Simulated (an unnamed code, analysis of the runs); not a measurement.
# Scatterers in a Ir chain started as a strip of triangles, part 2 of 3

Wanted: T(E), conductance and thermopower of the chain with each of a few defects.

unnamed code; DFT PBE, plane waves, PAW; relaxation of a chain's period (the session's first sound run).

So far, conductance of the lead as this run defines it (G₀): step 3 (the wire at its relaxed period) 7.98.

## (5) Transmission between the leads, 18 atoms, defect one Ir replaced by Os

This step: DFT PBE, plane waves, PAW; transmission of a junction in a chain (unnamed code).

The cell is now read as a scatterer between two semi-infinite leads, named by two sites one period apart. The scattering states in its self-consistent potential are matched to the leads' states at each energy. One point across is taken, as for a wire in vacuum.

Contents of input.yaml:

```yaml
crystal:
  lattice:
    - [9.0, 0.0, 0.0]
    - [0.0, 7.5, 0.0]
    - [0.0, 0.0, 21.9395190762]
  atoms:
    - { symbol: Ir, position: [0.375548242, 0.5, -1.0e-10], spin: 0.5 }
    - { symbol: Ir, position: [0.624451758, 0.5, 0.0555555559], spin: 0.5 }
    - { symbol: Ir, position: [0.375548242, 0.5, 0.1111111109], spin: 0.5 }
    - { symbol: Ir, position: [0.624451758, 0.5, 0.1666666669], spin: 0.5 }
    - { symbol: Ir, position: [0.375548242, 0.5, 0.2222222219], spin: 0.5 }
    - { symbol: Ir, position: [0.624451758, 0.5, 0.2777777779], spin: 0.5 }
    - { symbol: Ir, position: [0.3820847272, 0.5, 0.3366427387], spin: 0.24 }
    - { symbol: Ir, position: [0.7384569437, 0.5, 0.3758366929], spin: 0.13 }
    - { symbol: Os, position: [0.5083238885, 0.5, 0.4295051137], spin: 0.25 }
    - { symbol: Ir, position: [0.7189265192, 0.5, 0.4982811417], spin: 0.13 }
    - { symbol: Ir, position: [0.3512535417, 0.5, 0.5125534295], spin: 0.45 }
    - { symbol: Ir, position: [0.5548629325, 0.5, 0.5834491586], spin: 0.49 }
    - { symbol: Ir, position: [0.375548242, 0.5, 0.6666666669], spin: 0.5 }
    - { symbol: Ir, position: [0.624451758, 0.5, 0.7222222219], spin: 0.5 }
    - { symbol: Ir, position: [0.375548242, 0.5, 0.7777777779], spin: 0.5 }
    - { symbol: Ir, position: [0.624451758, 0.5, 0.8333333329], spin: 0.5 }
    - { symbol: Ir, position: [0.375548242, 0.5, 0.8888888889], spin: 0.5 }
    - { symbol: Ir, position: [0.624451758, 0.5, 0.9444444444], spin: 0.5 }
magnetization:
  spin_polarized: true
kpoints:
  mp_grid: { grid: [1, 1, 6] }
scf:
  occupations: { method: fermi_dirac, width: 0.05 }
hamiltonian:
  xc: pbe
output:
  transmission:
    e_range: [-2, 2]
    de: 0.035
    kmesh: [1, 1]
    reduced_basis: true
    leads: [[16, 0]]
  dos: { projected: true, e_range: [-4, 3] }
  write_potential: true
  write_density: true
  volumetric_format: npy
  elf: true
```

Launch:

```
> dft run input.yaml --threads 4 --pin off --max-ram 8192MiB --backend cpu --events-out ev --progress --plain --runs-dir out
```

The job ended after 3.4 min (4 threads of Intel Xeon 6975P-C (Granite Rapids), shared host; peak memory 5.9 GiB; 11 min of CPU time).

This step gave:

- energy at zero smearing: -214231.6609 eV
- total moment: 12.98 μB
- absolute moment: 13.19 μB
- transmission at the energy nearest the Fermi level, spin up: 1.857
- transmission at the energy nearest the Fermi level, spin down: 2.239
- step of the lead's Hamiltonian: 48 meV
- conductance of the junction: 1.984 G₀

Table of transmission by energy, zero at the Fermi level:

```csv
energy (eV),spin up,spin down
-2.000,2.08,1.71
-1.895,1.96,1.71
-1.790,1.79,1.88
-1.685,1.79,2.06
-1.615,1.82,1.99
-1.510,1.69,1.73
-1.405,1.67,1.56
-1.300,1.20,1.41
-1.195,1.80,1.67
-1.090,1.75,1.65
-0.985,1.88,1.66
-0.915,1.86,1.62
-0.810,1.70,1.62
-0.705,2.16,1.76
-0.600,2.42,2.15
-0.565,1.90,2.36
-0.495,2.10,2.23
-0.390,1.68,1.89
-0.285,1.86,2.56
-0.250,1.90,2.69
-0.215,1.97,2.26
-0.180,2.26,2.28
-0.110,2.01,2.06
-0.005,1.86,2.24
0.100,1.77,2.30
0.205,1.68,2.00
0.310,1.75,2.08
0.415,1.04,2.31
0.450,1.97,2.26
0.485,1.85,2.23
0.590,1.31,2.21
0.695,1.93,2.02
0.730,1.94,1.77
0.800,1.44,1.74
0.905,1.90,1.72
1.010,1.92,1.89
1.115,1.78,1.89
1.185,1.60,2.01
1.290,1.45,1.99
1.395,1.28,1.86
1.500,1.14,1.66
1.605,1.04,1.36
1.710,1.01,1.24
1.815,1.02,1.17
1.885,1.02,1.16
```

The open channels of the lead by energy, zero at the Fermi level:

```csv
energy (eV),spin up,spin down
-2.00,5,4
-1.90,5,5
-1.79,5,5
-1.69,7,5
-1.58,7,5
-1.48,7,5
-1.37,7,5
-1.23,8,5
-1.12,8,5
-1.02,8,7
-0.92,7,7
-0.81,7,7
-0.70,8,8
-0.60,8,8
-0.49,9,8
-0.39,7,7
-0.28,7,9
-0.18,7,8
-0.07,7,8
-0.01,7,9
0.07,7,9
0.17,7,7
0.28,5,7
0.38,5,7
0.48,5,7
0.59,5,7
0.69,5,7
0.80,4,5
0.91,4,5
1.01,4,5
1.11,4,5
1.22,3,4
1.36,3,4
1.47,3,4
1.57,3,4
1.68,3,3
1.78,3,3
1.89,2,3
1.99,2,3
```

Projected DOS an atom over height of the atomic layer and energy from the Fermi level.  broadened by a Gaussian of 0.15 eV, since few k-points sample the long cell.

Ten even steps from '_' (0.35 states/eV) to '@' (3.57 states/eV), each cell a mean:
```
__..______..__..__________________
..........::..--......__....__....
::..::..::----**------..::....::..
--::--::----==##==----------------
==++======::--==--====++==++======
==++++**++----::--++**##++++++++**
******%%**++==::==++**%%**********
%%####@@**##++::******######%%%%%%
%%****%%==##==..**++##%%%%##%%%%##
##****##--%%##..##--##%%##****####
**++++**--##@@__##::++**==++++==++
====--==--==%%__++::++----========
::--------..++__--::++::::--::----
..::--::::::++..==::++--::::::--::
..::--..--++**--**--==--::..::::..
::::::..--++++--**==--::::..::::..
::::....--==::::--==::::::::::..::
--::::--==--....::==::------::::::
::::------::......++--::----::::::
--====----::::--::--==============
--====::--::--**::::::----======--
::..::..--::--%%::........::..::..
```
Columns: height of the atomic layer (Å) from 1.22 to 21.9 (not evenly spaced); rows upwards: energy from the Fermi level (eV) from -3.98 to 1.47.

Site moment by atom:

```csv
atom,site moment (μB)
Ir1,0.608
Ir2,0.655
Ir3,0.760
Ir4,0.705
Ir5,0.608
Ir6,0.422
Ir7,0.245
Ir8,0.130
Os9,0.250
Ir10,0.132
Ir11,0.450
Ir12,0.497
Ir13,0.572
Ir14,0.858
Ir15,0.656
Ir16,0.727
Ir17,0.670
Ir18,0.558
```

Spin density in the ca plane at fractional y = 0.500, with atoms of Ir and Os within 0.2 Å of it.

Values in e/Å³, 13 rows by 16 columns, each cell a mean:
```
0.00 0.00 0.00 0.00 0.00 0.00 0.00 0.00 0.00 0.00 0.00 0.00 0.00 0.00 0.00 0.00
0.00 0.00 0.00 0.00 0.00 0.00 0.00 0.00 0.00 0.00 0.01 0.00 0.00 0.00 0.00 0.00
0.02 0.01 0.02 0.02 0.01 0.00 0.01 0.04 0.01 0.01 0.03 0.00 0.00 0.00 0.02 0.01
0.10 0.03 0.08 0.08 0.03 0.05 0.01 0.05 0.03 0.02 0.04 0.00 0.01 0.01 0.07 0.07
0.17 0.06 0.15 0.12 0.03 0.10 0.01 0.01 0.01 0.01 0.03 0.02 0.05 0.02 0.10 0.20
0.15 0.02 0.11 0.10 0.01 0.09 0.01 0.00 0.08 0.03 0.00 0.07 0.10 0.01 0.08 0.13
0.01 0.04 0.01 0.01 0.02 0.00 0.03 0.01 0.08 0.04 0.00 0.04 0.05 0.02 0.01 0.01
0.03 0.21 0.09 0.09 0.14 0.01 0.08 0.02 0.04 0.01 0.08 0.02 0.00 0.11 0.09 0.04
0.04 0.18 0.08 0.07 0.14 0.02 0.06 0.03 0.00 0.02 0.11 0.03 0.00 0.09 0.09 0.04
0.02 0.07 0.03 0.01 0.06 0.01 0.02 0.02 0.00 0.02 0.06 0.01 0.00 0.05 0.03 0.03
0.01 0.01 0.01 0.00 0.01 0.00 0.00 0.00 0.00 0.01 0.01 0.00 0.00 0.01 0.01 0.01
0.00 0.00 0.00 0.00 0.00 0.00 0.00 0.00 0.00 0.00 0.00 0.00 0.00 0.00 0.00 0.00
0.00 0.00 0.00 0.00 0.00 0.00 0.00 0.00 0.00 0.00 0.00 0.00 0.00 0.00 0.00 0.00
```
Columns run along c (16.0 Å, from fractional 0.04 to 0.77 of the cell), rows up along a (9.0 Å). Atoms in or near the plane, at fractional coordinates: Ir at (0.06, 0.62), Ir at (0.11, 0.38), Ir at (0.17, 0.62), Ir at (0.22, 0.38), Ir at (0.28, 0.62), Ir at (0.34, 0.38), Ir at (0.38, 0.74), Os at (0.43, 0.51), Ir at (0.50, 0.72), Ir at (0.51, 0.35), Ir at (0.58, 0.55), Ir at (0.67, 0.38), Ir at (0.72, 0.62).

Valence density in the ca plane at fractional y = 0.500, with atoms of Ir and Os within 0.2 Å of it. It is the smooth field of the valence electrons, not physical close to the nuclei.

Ten even steps from '0' (0.0 e/Å³) to '9' (9.0 e/Å³), each cell a mean:
```
00000000000000000000000000000000000000000000
00000000000000000000000000000000000000000000
00000000000000000000000000000000000000000000
00000000000000000000110000000000000000000000
00000000000000000003552000123100000000000000
00000000000000000016994100378510000000000000
11100001110000110026994101499720000000001110
57510026741013662113552000378510000000014762
89830159962026995100111000122111232000027994
79720148951015884000001221000002786200016983
34210013420002431000003674100003897200002431
01000000100000000000015885100002685100000100
00012110001210000222113774100001221011210001
10147620015751002675201221113320000025751002
10279941038983003898300000148851000038972015
10159831027972002786200000159961000037962014
00023310012421000232000000036741000012420001
00000000000000000000000000001210000000000000
00000000000000000000000000000000000000000000
00000000000000000000000000000000000000000000
00000000000000000000000000000000000000000000
00000000000000000000000000000000000000000000
00000000000000000000000000000000000000000000
00000000000000000000000000000000000000000000
```
Columns run along c (16.0 Å, from fractional 0.04 to 0.77 of the cell), rows up along a (9.0 Å). Atoms in or near the plane, at fractional coordinates: Ir at (0.06, 0.62), Ir at (0.11, 0.38), Ir at (0.17, 0.62), Ir at (0.22, 0.38), Ir at (0.28, 0.62), Ir at (0.34, 0.38), Ir at (0.38, 0.74), Os at (0.43, 0.51), Ir at (0.50, 0.72), Ir at (0.51, 0.35), Ir at (0.58, 0.55), Ir at (0.67, 0.38), Ir at (0.72, 0.62).

Electrostatic potential energy in the ca plane at fractional y = 0.500, with atoms of Ir and Os within 0.2 Å of it. With pseudopotentials it is smooth inside the atoms' cores, unlike the true potential.

Ten even steps from '0' (-73 eV) to '9' (5 eV), each cell a mean:
```
99999999999999999999999999999999999999999999
99999999999999999999999999999999999999999999
99999999999999999999999999999999999999999999
99999999999999999997678999988899999999999999
99999999999999999974225898744689999999999999
98999998899999889851003787410268999999999889
65689976578987567851003787200158999999987567
21268841137873114774225887410268888999963114
00047720015851002688777888754677435799851002
10158730026862003799986556888874101589851003
43478863358885336899973223689973000489975346
87888887788888778888862112689985102588888778
88865678886568887545773213688787546776568887
78631147862125885102576446763358888852126874
68510027740004773000488888730026999730004862
68620037841014884101589999620016899841015873
89853368974347897545799999741137999874347886
99987889998789999888999999875578999988789998
99999999999999999999999999998899999999999999
99999999999999999999999999999999999999999999
99999999999999999999999999999999999999999999
99999999999999999999999999999999999999999999
99999999999999999999999999999999999999999999
99999999999999999999999999999999999999999999
```
Columns run along c (16.0 Å, from fractional 0.04 to 0.77 of the cell; values clipped at the 3rd and 97th percentile), rows up along a (9.0 Å). Atoms in or near the plane, at fractional coordinates: Ir at (0.06, 0.62), Ir at (0.11, 0.38), Ir at (0.17, 0.62), Ir at (0.22, 0.38), Ir at (0.28, 0.62), Ir at (0.34, 0.38), Ir at (0.38, 0.74), Os at (0.43, 0.51), Ir at (0.50, 0.72), Ir at (0.51, 0.35), Ir at (0.58, 0.55), Ir at (0.67, 0.38), Ir at (0.72, 0.62).

By hand: the program gives 2.2770 × 10^14 S/m² over the cell's cross-section of 67.50 Å² = 6.750 × 10^-19 m², so one cell conducts 1.537 × 10^-4 S. Divided by G0 = 2e²/h = 7.748 × 10^-5 S this is 1.98 G0, a resistance of 6.51 kΩ.

The conductance is 1.98 G₀, with 7 spin-up and 9 spin-down channels open in the lead. The lead's Hamiltonian steps by 48.0 meV, which the program calls too much for a lead. The largest term of the program's error estimate is 23 %.

## (6) Landauer integrals, 18 atoms

This step: Landauer integrals over the computed T(E), interpolated linearly between its energies (analysis of the runs above).

Conductance and thermopower are moments of T(E) over the thermal window; sliding the window along E stands for a gate that leaves T(E) rigid.

This step gave:

```
conductance at 300 K, interpolated from T(E) : 1.981 G₀
thermopower at 300 K                         : 2.407 μV/K
Lorenz number over L0                        : 1.019
spin polarisation of the transmission        : -7.980 %
```

T(E) held rigid; rough near sharp steps of T(E). Conductance at 300 K against shift of the leads' level:

```csv
shift of the leads' level (eV),conductance at 300 K (G₀)
-1.6,1.86
-1.4,1.62
-1.2,1.69
-1.0,1.75
-0.8,1.71
-0.6,2.18
-0.4,1.86
-0.2,2.20
0.0,1.98
0.2,1.87
0.4,1.89
0.6,1.93
0.8,1.66
1.0,1.88
1.2,1.79
1.4,1.56
1.6,1.23
```

T(E) held rigid; rough near sharp steps of T(E). Thermopower at 300 K against shift of the leads' level:

```csv
shift of the leads' level (eV),thermopower at 300 K (μV/K)
-1.65,1.20
-1.55,6.80
-1.45,3.43
-1.40,1.33
-1.30,0.0297
-1.20,-5.47
-1.10,0.224
-1.05,-1.14
-0.95,2.81
-0.85,-1.85
-0.75,-10.7
-0.65,-7.25
-0.60,-1.53
-0.50,7.06
-0.40,-1.52
-0.30,-8.02
-0.20,0.0941
-0.15,4.04
-0.05,3.61
0.05,-0.711
0.15,4.64
0.20,1.08
0.30,-1.87
0.40,-1.03
0.50,1.13
0.60,-1.20
0.65,1.22
0.75,10.4
0.85,-0.418
0.95,-6.63
1.05,0.483
1.10,2.83
1.20,3.10
1.30,5.03
1.40,7.22
1.45,8.21
1.55,9.49
1.65,5.53
```

The two levels move by half the bias each and T(E) is held rigid. The current from the zero-bias T(E) by bias:

```csv
bias (V),current from the zero-bias T(E) (μA)
0.000,0
0.100,15.4
0.200,31.0
0.300,46.9
0.400,62.7
0.500,78.5
0.600,94.2
0.700,110
0.800,124
0.900,139
1.000,155
1.100,171
1.200,186
1.300,202
1.400,218
1.500,232
1.600,245
1.700,258
1.800,271
1.900,285
2.000,299
```

By hand, Mott's formula: S = −(π²k²T/3e) d ln T/dE, and π²k²T/3e = 7.33 μV/K × eV at 300 K. The computed T is 4.09 at -0.075 eV and 4.16 at +0.065 eV (both spins added), so d ln T/dE ≈ 0.127 per eV and S ≈ -0.930 μV/K, against 2.41 from the integrals. The signs differ: ln T is not straight over the thermal window, so the sign is not firm.

The thermopower is 2.41 μV/K. The Lorenz ratio is 1.02, where the Wiedemann-Franz law gives 1. Moving the level by up to 0.1 eV either way gives -0.71 to 5.6 μV/K.

## (7) Transmission, 20 atoms, defect abrupt collinear domain wall

This step: DFT PBE, plane waves, PAW; transmission of a junction in a chain (unnamed code).

System of this step: Ir chain started as a strip of triangles, abrupt collinear domain wall. The cell holds 20 atoms: 20 Ir. Its edges and angles: a = 9.000 Å, b = 7.500 Å, c = 24.377 Å, α = 90.0°, β = 90.0°, γ = 90.0°. Vacuum lies along a and b. The structure's axis is c.

The transmission is computed for this geometry in the same way.

Contents of input.yaml:

```yaml
crystal:
  lattice:
    - [9.0, 0.0, 0.0]
    - [0.0, 7.5, 0.0]
    - [0.0, 0.0, 24.377243418]
  atoms:
    - { symbol: Ir, position: [0.375548242, 0.5, 0.0], spin: 0.5 }
    - { symbol: Ir, position: [0.624451758, 0.5, 0.05], spin: 0.5 }
    - { symbol: Ir, position: [0.375548242, 0.5, 0.1], spin: 0.5 }
    - { symbol: Ir, position: [0.624451758, 0.5, 0.15], spin: 0.5 }
    - { symbol: Ir, position: [0.375548242, 0.5, 0.2], spin: 0.5 }
    - { symbol: Ir, position: [0.624451758, 0.5, 0.25], spin: 0.5 }
    - { symbol: Ir, position: [0.375548242, 0.5, 0.3], spin: 0.5 }
    - { symbol: Ir, position: [0.624451758, 0.5, 0.35], spin: 0.5 }
    - { symbol: Ir, position: [0.375548242, 0.5, 0.4], spin: 0.5 }
    - { symbol: Ir, position: [0.624451758, 0.5, 0.45], spin: 0.5 }
    - { symbol: Ir, position: [0.375548242, 0.5, 0.5], spin: -0.5 }
    - { symbol: Ir, position: [0.624451758, 0.5, 0.55], spin: -0.5 }
    - { symbol: Ir, position: [0.375548242, 0.5, 0.6], spin: -0.5 }
    - { symbol: Ir, position: [0.624451758, 0.5, 0.65], spin: -0.5 }
    - { symbol: Ir, position: [0.375548242, 0.5, 0.7], spin: -0.5 }
    - { symbol: Ir, position: [0.624451758, 0.5, 0.75], spin: -0.5 }
    - { symbol: Ir, position: [0.375548242, 0.5, 0.8], spin: -0.5 }
    - { symbol: Ir, position: [0.624451758, 0.5, 0.85], spin: -0.5 }
    - { symbol: Ir, position: [0.375548242, 0.5, 0.9], spin: -0.5 }
    - { symbol: Ir, position: [0.624451758, 0.5, 0.95], spin: -0.5 }
magnetization:
  spin_polarized: true
kpoints:
  mp_grid: { grid: [1, 1, 5] }
scf:
  occupations: { method: fermi_dirac, width: 0.05 }
hamiltonian:
  xc: pbe
output:
  transmission:
    e_range: [-2, 2]
    de: 0.035
    kmesh: [1, 1]
    reduced_basis: true
    leads: [[2, 4], [12, 14]]
  write_potential: true
  write_density: true
  volumetric_format: npy
```

Wall time 17 min (4 threads); peak memory 7 GiB.

Numbers from this step:

```yaml
energy_at_zero_smearing: -238646.7977 eV
absolute_moment: 12.21 μB
transmission_at_the_energy_nearest_the_fermi_level_spin_up: 6.697
transmission_at_the_energy_nearest_the_fermi_level_spin_down: 6.701
channels_at_the_energy_nearest_the_fermi_level_spin_down: 8
step_of_the_lead_s_hamiltonian: 50.5 meV
conductance_of_the_junction: 6.637 G₀
```

Table of transmission by energy, zero at the Fermi level:

```csv
energy (eV),spin up,spin down
-2.000,4.00,4.00
-1.790,4.98,4.98
-1.615,4.99,4.99
-1.405,4.99,4.99
-1.195,4.99,4.99
-0.985,6.77,6.76
-0.810,4.85,4.85
-0.775,6.11,6.09
-0.600,5.91,5.90
-0.390,4.60,4.58
-0.215,5.83,5.83
-0.005,6.70,6.70
0.030,6.72,6.72
0.205,6.17,6.15
0.415,4.97,4.96
0.590,4.94,4.93
0.800,3.97,3.96
1.010,3.93,3.93
1.185,3.60,3.60
1.395,2.99,2.99
1.605,2.98,2.97
1.815,2.88,2.87
```

The open channels of the lead by energy, zero at the Fermi level:

```csv
energy (eV),spin up,spin down
-2.000,5,4
-1.895,5,5
-1.790,5,5
-1.685,5,5
-1.615,7,5
-1.510,7,5
-1.405,7,5
-1.300,7,5
-1.195,8,5
-1.090,8,7
-0.985,8,7
-0.915,7,7
-0.810,6,7
-0.705,8,8
-0.600,8,8
-0.495,8,8
-0.390,9,7
-0.285,7,9
-0.215,7,8
-0.110,7,8
-0.005,7,8
0.100,7,9
0.205,7,7
0.310,5,7
0.415,5,7
0.485,5,7
0.590,5,7
0.695,5,5
0.800,4,5
0.905,4,5
1.010,4,5
1.115,4,5
1.185,4,4
1.290,3,4
1.395,3,4
1.500,3,4
1.605,3,3
1.710,3,3
1.815,3,3
1.885,3,3
```

Site moment by atom:

```csv
atom,site moment (μB)
Ir1,0.209
Ir2,0.454
Ir3,0.547
Ir4,0.559
Ir5,0.534
Ir6,0.534
Ir7,0.559
Ir8,0.547
Ir9,0.454
Ir10,0.209
Ir11,-0.209
Ir12,-0.454
Ir13,-0.547
Ir14,-0.559
Ir15,-0.534
Ir16,-0.534
Ir17,-0.559
Ir18,-0.547
Ir19,-0.454
Ir20,-0.209
```

The conductance is 6.64 G₀, with 7 spin-up and 8 spin-down channels open in the lead. The lead's Hamiltonian steps by 50.5 meV, which the program calls too much for a lead.

## (8) Landauer integrals, 20 atoms

This step: Landauer integrals over the computed T(E), interpolated linearly between its energies (analysis of the runs above).

This step gave:

| Property | Result |
| --- | --- |
| conductance at 300 K, interpolated from T(E) | 6.634 G₀ |
| thermopower at 300 K | -2.699 μV/K |
| Lorenz number over L0 | 0.9702 |
| spin polarisation of the transmission | -0.02407 % |

(Continued in part 3 of 3.)

[Logs are printed without paths, hosts, clocks, repeated set-up lines and the standing remarks that a program may print on its own settings, such as how far it seeks lower states.]

[Hosts, paths, dates, database ids (printed as entryN), source tags and the programs' standing remarks are cut or masked in the printed files.]
